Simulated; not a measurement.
# Y2C(OH)2 MXene bilayer (AA) in a perpendicular field

Aim: how the Y2C(OH)2 MXene bilayer (AA) screens a field along its normal, and what the field does to its bands. A positive field points along +c.

Main program and level: unnamed code; plane-wave DFT, PBEsol-D3(BJ), built-in PAW, in the first sound run; inputs show where later runs differ.

## 1. Set-up

The cell holds 14 atoms: 4 H, 4 O, 4 Y and 2 C. Its edges and angles: a = 3.478 Å, b = 3.478 Å, c = 64.445 Å, α = 90.0°, β = 90.0°, γ = 120.0°. Regions: layer 1: Y2C(OH)2 MXene, 7 atoms (2 H, 2 O, 2 Y and 1 C); layer 2: Y2C(OH)2 MXene, 7 atoms (2 H, 2 O, 2 Y and 1 C). Vacuum lies along c.

Coordinates:

```xyz
14
Lattice="3.4778 0.0000 0.0000 -1.7389 3.0118 0.0000 0.0000 0.0000 64.4453" Properties=species:S:1:pos:R:3
H     0.0000    2.0079   23.8500
O     0.0000    2.0079   24.8300
Y     1.7389    1.0039   26.0891
C     0.0000    0.0000   27.4613
Y     0.0000    2.0079   28.8335
O     1.7389    1.0039   30.0926
H     1.7389    1.0039   31.0726
H     0.0000    2.0079   33.3726
O     0.0000    2.0079   34.3526
Y     1.7389    1.0039   35.6117
C     0.0000    0.0000   36.9839
Y     0.0000    2.0079   38.3562
O     1.7389    1.0039   39.6153
H     1.7389    1.0039   40.5953
```

## 2. Relaxation

The starting cell is a guess, so the in-plane lattice and the atoms are relaxed first, with the slab cut off from its images along the normal.

input.yaml reads:

```yaml
crystal:
  lattice:
    - [3.47776, 0.0, 0.0]
    - [-1.73888, 3.0118285083, 0.0]
    - [0.0, 0.0, 64.4452659071]
  atoms:
    - { symbol: H, position: [0.3333333333, 0.6666666667, 0.3700814895] }
    - { symbol: O, position: [0.3333333333, 0.6666666667, 0.3852881922] }
    - { symbol: "Y", position: [0.6666666667, 0.3333333333, 0.4048254696] }
    - { symbol: C, position: [0.0, 0.0, 0.4261184447] }
    - { symbol: "Y", position: [0.3333333333, 0.6666666667, 0.4474114198] }
    - { symbol: O, position: [0.6666666667, 0.3333333333, 0.4669486971] }
    - { symbol: H, position: [0.6666666667, 0.3333333333, 0.4821553999] }
    - { symbol: H, position: [0.3333333333, 0.6666666667, 0.5178446001] }
    - { symbol: O, position: [0.3333333333, 0.6666666667, 0.5330513029] }
    - { symbol: "Y", position: [0.6666666667, 0.3333333333, 0.5525885802] }
    - { symbol: C, position: [0.0, 0.0, 0.5738815553] }
    - { symbol: "Y", position: [0.3333333333, 0.6666666667, 0.5951745304] }
    - { symbol: O, position: [0.6666666667, 0.3333333333, 0.6147118078] }
    - { symbol: H, position: [0.6666666667, 0.3333333333, 0.6299185105] }
  periodic: [true, true, false]
kpoints:
  mp_grid: { grid: [12, 12, 1] }
hamiltonian:
  xc: pbesol
  dispersion: d3bj
scf:
  occupations: { method: fermi_dirac, width: 0.05 }
  convergence: { dr2_threshold: 1.0e-09 }
relax:
  f_tol: 0.004
  max_steps: 90
  cell: {}
output:
  write_potential: true
  write_density: true
  volumetric_format: npy
```

Launch:

```sh
dft run input.yaml --threads 4 --pin off --max-ram 12288MiB --backend cpu --events-out ev --progress --plain --runs-dir out
```

Numbers of over 12 decimals in the logs are rounded to 6 here.

Output:

```text
Warning: relax.cell: scf.convergence.dr2_threshold = 1e-9 eV is looser than the 1.95719544051e-10 eV advised for a relaxation that steers and ends on the stress (1e-10 eV for each atom of the cell: 14, times the square of relax.cell.stress_2d_tol = 0.05 N/m over 26.7 Å (the atoms' height at the walk's start and 5 Å past either face), 1.869e-2 GPa, over a crystal's default 0.05). What an SCF threshold leaves in a stress goes as its square root, and in the free energy as the threshold itself, and one threshold admits the most on a small cell: [figures from the program's tests cut] Set scf.convergence.dr2_threshold to 1.95719544051e-10 eV or tighter. [rest of the remark cut]
Engine: dft, aarch64-unknown-linux-gnu
Pseudopotentials: kind: paw
Pseudopotential: H, paw, valence charge 1, recommended cutoff 420 eV (normal), H.paw
Pseudopotential: O, paw, valence charge 6, recommended cutoff 420 eV (normal), O.paw
Pseudopotential: Y, paw, valence charge 11, recommended cutoff 420 eV (normal), Y.paw
Pseudopotential: C, paw, valence charge 4, recommended cutoff 420 eV (normal), C.paw
Functional definition: PBEsol
  exchange = pbesol_x
  correlation = pbesol_c
Crystal: 14 atoms, lattice volume = 675.027 Å³
Basis set: ecut = 420 eV, 13157 PW (Γ), exchange–correlation on 48×48×864 points (8 copies of the dense FFT grid, shifted against one another)
Bands: 54, of which v1, the nominal top of the filled ones, is band 40 counted from 1 (39 counted from 0)
Symmetry: 12 space group operations
Space group: P-3m1 (ITA 164), of the structure as read, at distance tolerance 8.8e-5 Å
k-points: 19 of 144
Non-local potential: H, projectors of the file, l = 0: 2, l = 1: 1
Non-local potential: O, projectors of the file, l = 0: 2, l = 1: 2, l = 2: 1
Non-local potential: Y, projectors of the file, l = 0: 3, l = 1: 2, l = 2: 2, l = 3: 1
Non-local potential: C, projectors of the file, l = 0: 2, l = 1: 2, l = 2: 1
PAW form: soft (Blöchl's): semilocal exchange-correlation on the pseudo side does not see the compensation charge
PAW frozen core: O, regenerated for the run's functional, and the local potential with it (the file was generated under x = pbe(κ = 0.804, μ = 0.219515), c = pbe(β = 0.066725))
PAW frozen core: Y, regenerated for the run's functional, and the local potential with it (the file was generated under x = pbe(κ = 0.804, μ = 0.219515), c = pbe(β = 0.066725))
PAW frozen core: C, regenerated for the run's functional, and the local potential with it (the file was generated under x = pbe(κ = 0.804, μ = 0.219515), c = pbe(β = 0.066725))
PAW one-centre angular grid: H, 110 points (default); XC on 64 Gauss nodes
PAW one-centre angular grid: O, 110 points (default); XC on 64 Gauss nodes
PAW one-centre angular grid: Y, 590 points (default); XC on 64 Gauss nodes
PAW one-centre angular grid: C, 110 points (default); XC on 64 Gauss nodes
Initial density: superposition of atomic densities (neutral atoms: chi_scale 0, normalization atom), corrected by the library's trained network
Initial wavefunctions: pseudopotential atomic-orbital guess
Functional: x = pbesol(κ = 0.804, μ = 0.123457), c = pbesol(β = 0.046)
SCF iter   1: F=—  HF=-17991.958071 eV  |F-HF|=—  |Δ(HF+E_count)|=         —  Δρ=5.51e-3  dr2=2.80e-1  ethr=1.77e-3  ⟨swp⟩=17.6  Hψ=8053  notcnv=0  defer=41
preconditioner: auto → LDOS  [insulator: Δε(μ)=0.218 eV  Ē_g=15.283 eV  σ=0.050 eV  W_gap=0.68  n_scr=38 (ndim 8)  ℏωp=12.1 eV  f_vac=0.713  D(μ)=0.17/eV (n_scr^D=4)  ε∞_Penn≈1.6  β→1.0]
SCF iter   2: F=—  HF=-17992.030879 eV  |F-HF|=—  |Δ(HF+E_count)|=   7.28e-2  Δρ=9.04e-3  dr2=5.06e-1  ethr=3.49e-4  ⟨swp⟩=5.2  Hψ=2595  notcnv=0  defer=117
SCF iter   3: F=—  HF=-17991.899479 eV  |F-HF|=—  |Δ(HF+E_count)|=   1.31e-1  Δρ=1.95e-3  dr2=2.64e-2  ethr=3.49e-4  ⟨swp⟩=3.3  Hψ=1808  notcnv=0  defer=117
SCF iter   4: F=—  HF=-17991.895222 eV  |F-HF|=—  |Δ(HF+E_count)|=   4.26e-3  Δρ=5.43e-4  dr2=9.21e-3  ethr=3.30e-5  ⟨swp⟩=3.7  Hψ=2276  notcnv=0  defer=116
SCF iter   5: F=—  HF=-17991.894423 eV  |F-HF|=—  |Δ(HF+E_count)|=   7.99e-4  Δρ=1.81e-4  dr2=2.26e-3  ethr=1.15e-5  ⟨swp⟩=2.5  Hψ=1453  notcnv=0  defer=116
SCF iter   6: F=—  HF=-17991.894249 eV  |F-HF|=—  |Δ(HF+E_count)|=   1.75e-4  Δρ=8.69e-5  dr2=1.16e-4  ethr=2.82e-6  ⟨swp⟩=2.5  Hψ=1223  notcnv=0  defer=116
SCF iter   7: F=—  HF=-17991.894291 eV  |F-HF|=—  |Δ(HF+E_count)|=   4.24e-5  Δρ=4.14e-5  dr2=2.65e-5  ethr=1.45e-7  ⟨swp⟩=3.4  Hψ=1964  notcnv=0  defer=116
SCF iter   8: F=—  HF=-17991.894265 eV  |F-HF|=—  |Δ(HF+E_count)|=   2.60e-5  Δρ=1.43e-5  dr2=4.37e-6  ethr=3.32e-8  ⟨swp⟩=2.7  Hψ=1388  notcnv=0  defer=115
SCF iter   9: F=—  HF=-17991.894577 eV  |F-HF|=—  |Δ(HF+E_count)|=   3.12e-4  Δρ=7.63e-6  dr2=1.28e-6  ethr=5.46e-9  ⟨swp⟩=3.5  Hψ=1884  notcnv=0  defer=115
SCF iter  10: F=—  HF=-17991.894577 eV  |F-HF|=—  |Δ(HF+E_count)|=   1.89e-7  Δρ=5.11e-6  dr2=2.74e-7  ethr=1.59e-9  ⟨swp⟩=2.5  Hψ=1493  notcnv=0  defer=114
SCF iter  11: F=—  HF=-17991.894577 eV  |F-HF|=—  |Δ(HF+E_count)|=   8.19e-9  Δρ=9.74e-7  dr2=2.71e-8  ethr=3.43e-10  ⟨swp⟩=2.7  Hψ=1424  notcnv=0  defer=114
SCF iter  12: F=—  HF=-17991.894577 eV  |F-HF|=—  |Δ(HF+E_count)|=   7.72e-9  Δρ=2.44e-7  dr2=1.02e-9  ethr=3.39e-11  ⟨swp⟩=3.0  Hψ=1569  notcnv=0  defer=114
SCF iter  13: F=-17991.894577 eV  HF=-17991.894577 eV  |F-HF|=6.37e-10  |Δ(HF+E_count)|=  7.75e-10  Δρ=1.01e-7  dr2=1.64e-10  ethr=1.25e-12  ⟨swp⟩=9.9  Hψ=6516  notcnv=0
SCF 1 converged in 13 iterations: F = -17991.894577 eV  dr2 = 1.64e-10
  greatest PAW one-centre occupation: 0.993 electrons in one spin orbital (limit 2), on the Y atom at site 9 (counted from 0), in its partial waves of l = 0
relax step   1: F+E_penalty+E_count = -17991.89457703 eV  Δ(F+E_penalty+E_count) = +0.000e0 eV  max|allowed force component| = 7.476e-1 eV/Å  Δτ_max = 0.0000 Å  P = +6.905 N/m  Ω = 675.027 Å³  fix = [c, alpha, beta]  reactions: c +0.000 N/m  (13 SCF iters, accepted)
Crystal: 14 atoms, lattice volume = 701.609 Å³
Basis set: ecut = 420 eV, 13577 PW (Γ), exchange–correlation on 48×48×864 points (8 copies of the dense FFT grid, shifted against one another)
Initial density: handed on by an earlier stage of this run
Initial wavefunctions: those handed on with the density
SCF iter   1: F=—  HF=-17992.381038 eV  |F-HF|=—  |Δ(HF+E_count)|=         —  Δρ=1.79e-2  dr2=3.75e0  ethr=3.10e-3  ⟨swp⟩=7.2  Hψ=4203  notcnv=0  defer=14
preconditioner: auto → LDOS  [metal: Δε(μ)=0.031 eV  Ē_g=14.944 eV  σ=0.050 eV  W_gap=0.15  n_scr=38 (ndim 8)  ℏωp=11.9 eV  f_vac=0.727  D(μ)=3.66/eV (n_scr^D=18)  β→1.0]
[...]
iter 1 solved again at ethr=5.03e-7 eV; its pass at ethr=3.10e-3 eV (dr2=4.02e-4 eV) is discarded
SCF iter   1: F=—  HF=-17992.212119 eV  |F-HF|=—  |Δ(HF+E_count)|=         —  Δρ=1.42e-5  dr2=1.37e-6  ethr=5.03e-7  ⟨swp⟩=7.4  Hψ=12477  notcnv=0  defer=14
preconditioner: auto → Resta (q_TF=auto, 1.905 Å⁻¹)  ε∞=1.6  [insulator: Δε(μ)=0.475 eV  Ē_g=15.140 eV  σ=0.050 eV  W_gap=0.98  n_scr=38 (ndim 8)  ℏωp=12.0 eV  f_vac=0.741  D(μ)=0.03/eV (n_scr^D=0)  ε∞_Penn≈1.6  vacuum switching on, ρ_ref=1.7e-2 e/Å³]
SCF iter   2: F=—  HF=-17992.212711 eV  |F-HF|=—  |Δ(HF+E_count)|=   5.92e-4  Δρ=9.12e-6  dr2=3.68e-6  ethr=1.71e-9  ⟨swp⟩=4.3  Hψ=2785  notcnv=0  defer=7
SCF iter   3: F=—  HF=-17992.212744 eV  |F-HF|=—  |Δ(HF+E_count)|=   3.37e-5  Δρ=5.85e-6  dr2=2.71e-7  ethr=1.71e-9  ⟨swp⟩=2.9  Hψ=1454  notcnv=0  defer=7
SCF iter   4: F=—  HF=-17992.212764 eV  |F-HF|=—  |Δ(HF+E_count)|=   1.98e-5  Δρ=4.63e-6  dr2=9.93e-8  ethr=3.39e-10  ⟨swp⟩=2.9  Hψ=1400  notcnv=0  defer=7
SCF iter   5: F=—  HF=-17992.212809 eV  |F-HF|=—  |Δ(HF+E_count)|=   4.46e-5  Δρ=2.67e-6  dr2=6.97e-8  ethr=1.24e-10  ⟨swp⟩=3.2  Hψ=1523  notcnv=0  defer=7
SCF iter   6: F=—  HF=-17992.212833 eV  |F-HF|=—  |Δ(HF+E_count)|=   2.39e-5  Δρ=1.28e-6  dr2=1.74e-8  ethr=8.71e-11  ⟨swp⟩=3.0  Hψ=1455  notcnv=0  defer=7
iter 7 met the thresholds in force, and the SCF goes on: an eigenvalue changes by 6.27 meV, over its tolerance of 1.22 meV (output.eigenvalues, Limitations)
SCF iter   7: F=-17992.212846 eV  HF=-17992.212845 eV  |F-HF|=1.13e-6  |Δ(HF+E_count)|=   1.22e-5  Δρ=3.17e-7  dr2=6.46e-10  ethr=1.25e-12  ⟨swp⟩=29.9  Hψ=10948  notcnv=0
iter 8 met the thresholds in force, and the SCF goes on: an eigenvalue changes by 2.78 meV, over its tolerance of 1.11 meV (output.eigenvalues, Limitations)
SCF iter   8: F=-17992.212846 eV  HF=-17992.212846 eV  |F-HF|=1.79e-8  |Δ(HF+E_count)|=   1.11e-6  Δρ=1.01e-7  dr2=1.26e-10  ethr=1.00e-12  ⟨swp⟩=18.1  Hψ=7565  notcnv=0
Mixer restart at iter 8: flushing history
SCF iter   9: F=-17992.212846 eV  HF=-17992.212846 eV  |F-HF|=2.79e-9  |Δ(HF+E_count)|=   1.81e-8  Δρ=2.43e-7  dr2=3.29e-9  ethr=1.00e-12  ⟨swp⟩=2.6  Hψ=1736  notcnv=0  κ⁻¹=1.0e0(r=1)
SCF iter  10: F=-17992.212846 eV  HF=-17992.212846 eV  |F-HF|=2.29e-10  |Δ(HF+E_count)|=  3.67e-10  Δρ=1.06e-7  dr2=4.31e-10  ethr=1.00e-12  ⟨swp⟩=12.5  Hψ=6837  notcnv=0
SCF 12 converged in 10 iterations: F = -17992.212846 eV  dr2 = 4.31e-10
relax step  12: F+E_penalty+E_count = -17992.21284600 eV  Δ(F+E_penalty+E_count) = -5.730e-4 eV  max|allowed force component| = 1.754e-3 eV/Å  Δτ_max = 0.0000 Å  P = -0.004 N/m  Ω = 691.264 Å³  fix = [c, alpha, beta]  reactions: c -0.000 N/m  stress off target by 4.14e-3 N/m on what of the cell is left free  SCF on the basis re-selected at this cell (its energy is not comparable with the rows above)  (10 SCF iters)
basis re-selected at this cell: Δ(F+E_penalty+E_count) = -5.730e-4 eV, ΔP = +0.005 N/m vs the last step (what re-selecting the basis moved, of the pressure what is left beyond the Pulay correction that the steps carried, after the strain that the cell walked since its last selection, with what the two solves' SCF thresholds leave and, on support functions, any second-order correction that the steps lacked; it is no m [...]
WARN: The output density's exchange-correlation potential varies sharply where the density is thin. Do not read a vacuum level from v_tot or v_xc, or from such a field of the output density. On a cell that repeats whose density bears no net charge and no dipole along the vacuum's axis use v_es (v_loc + v_h of the components); under efield.dipole_correction with no amplitude use v_es + v_field, which holds any externa [...]
SCF converged after 10 iterations
an eigenvalue changed by more than its tolerance at an iteration that met the thresholds in force, so the SCF went on 2 times, its first undamped step at iteration 8: the last check found none over its tolerance
Free energy (F): -17992.212846 eV
Harris-Foulkes:  -17992.212846 eV  (|F-HF|=2.29e-10)
Internal energy: -17992.212378 eV  (E = F + TS)
E sigma→0 (E₀):  -17992.212612 eV
Entropy (-TS):   -0.000468 eV (-0.033 meV/atom)
Fermi energy:    -1.233474 eV
--- Per-component energies (eV) ---
  E_band       = -1302.094343
  E_kinetic    = 2161.332081
  E_local      = -597179.543028  (includes V_loc(G=0)·N_el)
  E_nonlocal   = 459.002340
  E_hartree    = 297486.940089
  E_xc         = -1115.104641
  E_vxc        = -1339.210626  (∫ρ·V_xc dr)
  E_paw        = -11896.137112  (= ΣΔE_a)
  E_vpaw       = -377.564222  (= ΣTr[D̂ρ^β])
  E_aug_tail   = 0.005050  (compensation charges beyond the density's cutoff)
  E_ewald      = 292092.485239
  E_disp       = -1.970840  (pairwise vdW)
  E_core_change = 0.778444  (= ΣΔE_core)
  E_smearing   = -0.000468  (= −TS)
  E_closure    = -0.000000  (closes the sum)
  Σ components = -17992.212846   (vs F -17992.212846, Δ=0.00e0)
--- Forces (eV/Å), atoms counted from 1 ---
  atom   1  H      0.00000000     0.00000000     0.00062136
  atom   2  O      0.00000000     0.00000000    -0.00004993
  atom   3  Y      0.00000000     0.00000000    -0.00013585
  atom   4  C      0.00000000     0.00000000     0.00023702
  atom   5  Y     -0.00000000    -0.00000000     0.00025102
  atom   6  O     -0.00000000    -0.00000000    -0.00175417
  atom   7  H      0.00000000    -0.00000000     0.00088237
  atom   8  H      0.00000000     0.00000000    -0.00088237
  atom   9  O      0.00000000     0.00000000     0.00175417
  atom  10  Y      0.00000000     0.00000000    -0.00025102
  atom  11  C     -0.00000000    -0.00000000    -0.00023702
  atom  12  Y     -0.00000000    -0.00000000     0.00013585
  atom  13  O     -0.00000000    -0.00000000     0.00004993
  atom  14  H     -0.00000000    -0.00000000    -0.00062136
  max |Σ_I F_I| component: 8.53e-18 eV/Å
--- 2D stress c σ (N/m, compression-positive) ---
       -0.004139      -0.000000      -0.000000
       -0.000000      -0.004139       0.000000
       -0.000000       0.000000      -0.000000
  P = ½ c Tr σ = -0.0041 N/m
--- Band table (eV; the first three rows and the last of 19) ---
  k-point 0: bands = [... 36 lower, -1.5281, -1.5281, -1.5170, -1.5170, -1.0288, -1.0195, -0.0153, 0.0404, ... 10 higher]
  k-point 1: bands = [... 36 lower, -1.8222, -1.7711, -1.5614, -1.5489, -0.8979, -0.8930, 0.1270, 0.1533, ... 10 higher]
  k-point 2: bands = [... 36 lower, -2.3268, -2.2424, -1.6261, -1.6143, -0.6035, -0.5981, 0.3879, 0.4876, ... 10 higher]
  k-point 18: bands = [... 36 lower, -2.8021, -2.8021, -2.1622, -2.1604, 1.7496, 1.7703, 1.8676, 1.8676, ... 10 higher]
  the weakly bound empty levels are not read free of the cell's end (no_gap_told)
--- Relaxed structure (10 steps of the walk, 10 accepted, 2 SCFs on fresh bases) ---
  F+E_penalty+E_count = -17992.21284600 eV   max|allowed force component| = 1.754e-3 eV/Å   (the final SCF, on the basis selected at the relaxed cell)
  cell:  # Å, volume = 691.2639 Å³
    - [3.519339, 0.0, 0]
    - [-1.759670, 3.047837, 0]
    - [0, 0, 64.4452659071]
  atoms:
    - { symbol: H, position: [0.333333, 0.666667, 0.382156] }
    - { symbol: O, position: [0.333333, 0.666667, 0.397206] }
    - { symbol: Y, position: [0.666667, 0.333333, 0.417130] }
    - { symbol: C, position: [0, 0, 0.438337] }
    - { symbol: Y, position: [0.333333, 0.666667, 0.459498] }
    - { symbol: O, position: [0.666667, 0.333333, 0.479573] }
    - { symbol: H, position: [0.666667, 0.333333, 0.494692] }
    - { symbol: H, position: [0.333333, 0.666667, 0.505308] }
    - { symbol: O, position: [0.333333, 0.666667, 0.520427] }
    - { symbol: Y, position: [0.666667, 0.333333, 0.540502] }
    - { symbol: C, position: [0, 0, 0.561663] }
    - { symbol: Y, position: [0.333333, 0.666667, 0.582870] }
    - { symbol: O, position: [0.666667, 0.333333, 0.602794] }
    - { symbol: H, position: [0.666667, 0.333333, 0.617844] }
```

Elapsed: 3.5 min, on 4 threads of Arm Neoverse V2, shared host; peak memory 1.6 GiB; 14 min of CPU time.

Relaxation path:

```csv
step,energy less that of the first step (eV),largest force component (eV/Å),volume (Å³)
1,0.0000,0.7476,675.03
2,-0.0768,0.1903,701.61
3,-0.1416,0.1282,697.97
4,-0.1926,0.3469,684.54
5,-0.2697,0.0700,689.55
6,-0.3023,0.1125,688.60
7,-0.3054,0.0501,690.61
8,-0.3057,0.0197,690.41
9,-0.3057,0.0032,690.48
10*,-0.3182,0.0032,690.48
11,-0.3177,0.0018,691.26
12*,-0.3183,0.0018,691.26
```

Relaxation steps marked * repeat the geometry before them on a plane-wave basis chosen anew for their cell, so energy and pressure can jump there.

The run keeps the 12 symmetry operations that it works with, so distortions that break them were not tested.

```csv
cell as run,before,after,change
a (Å),3.478,3.519,+1.2 %
b (Å),3.478,3.519,+1.2 %
```

The atoms that moved most (Å, along periodic axes as changes of fractional coordinates times the final cell, across vacuum about the mean position):

```
atom     dx     dy      dz  length
  O9  0.000  0.000  -0.814   0.814
  O6  0.000  0.000   0.814   0.814
  H7  0.000  0.000   0.808   0.808
  H8  0.000  0.000  -0.808   0.808
 Y12  0.000  0.000  -0.793   0.793
  Y3  0.000  0.000   0.793   0.793
 C11  0.000  0.000  -0.787   0.787
  C4  0.000  0.000   0.787   0.787
```

Final coordinates:

```xyz
14
Lattice="3.5193 0.0000 0.0000 -1.7597 3.0478 0.0000 0.0000 0.0000 64.4453" Properties=species:S:1:pos:R:3
H     0.0000    2.0319   24.6281
O     0.0000    2.0319   25.5980
Y     1.7597    1.0159   26.8820
C     0.0000    0.0000   28.2488
Y     0.0000    2.0319   29.6125
O     1.7597    1.0159   30.9062
H     1.7597    1.0159   31.8806
H     0.0000    2.0319   32.5647
O     0.0000    2.0319   33.5390
Y     1.7597    1.0159   34.8328
C     0.0000    0.0000   36.1965
Y     0.0000    2.0319   37.5632
O     1.7597    1.0159   38.8472
H     1.7597    1.0159   39.8171
```

This step gave:

| Item | Value |
| --- | --- |
| energy at zero smearing | -17992.2126 eV |

The lattice constant a goes from 3.478 to 3.519 Å.

(Part 1 of 4 ends here.)

[Logs are printed without paths, hosts, clocks, repeated set-up lines and the standing remarks that a program may print on its own settings, such as how far it seeks lower states.]

[Hosts, paths, dates, database ids (printed as entryN), source tags and the programs' standing remarks are cut or masked in the printed files.]

[Maps of the electrostatic potential energy from the program leave out the sawtooth potential of an applied field or a dipole correction, so their vacuum need not be flat; planar profiles and work functions include it.]
